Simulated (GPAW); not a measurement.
Entries from a set of simulations; values are calculated unless marked as measured.

The basis that the transmission of a carbon nanotube (3, 3); one C replaced by S needs. The cell holds 144 atoms: 143 C and 1 S. Cell: a = 12.068 Å, b = 12.068 Å, c = 29.514 Å, α = 90.0°, β = 90.0°, γ = 90.0°. Regions: left lead, 60 atoms (60 C); channel, 24 atoms (23 C and 1 S); right lead, 60 atoms (60 C). Vacuum lies along a and b. The structure is stacked along c, and the current runs across the ab planes. The calculation used GPAW LCAO, PAW setups; Landauer transmission from Green's functions with principal layers (ASE), zero bias (and 1 further level or step) in GPAW 26.7.0, with szp(dzp) basis, PBE, grid spacing 0.2 Å, smearing width 0.1 eV, energies (-3, 3, 0.075) eV, broadening 0.0001 eV, 1×1×3 SCF mesh, 15 k-points along the leads, period 7.37854 Å, temperature 200 K, bias (0.1, 0.2, 0.5, 1, 1.5, 2) V, repeats 2 in one of its runs. The conductance is 1.68 G₀. The transmission at the Fermi level, mean of the spins is 1.67. The thermopower is 2.33 μV/K. It took 4 runs, 53 min in all on 1 thread of Arm Neoverse V1, shared host (the runs of this entry). In the szp basis the junction conducts 1.68 G₀ at 200 K, with T = 1.67 a spin at the Fermi level; no smaller basis tried comes within 10 % of that conductance. At the Fermi level two eigenchannels carry the current (1.00 and 0.68). The geometry was built from estimated bond lengths and not relaxed, so the numbers describe this model structure. The currents use the zero-bias T(E) throughout, which holds only while the bias is small against the distance to the nearest feature.

[Hosts, paths, dates, database ids (printed as entryN), source tags and the programs' standing remarks are cut or masked in the printed files.]
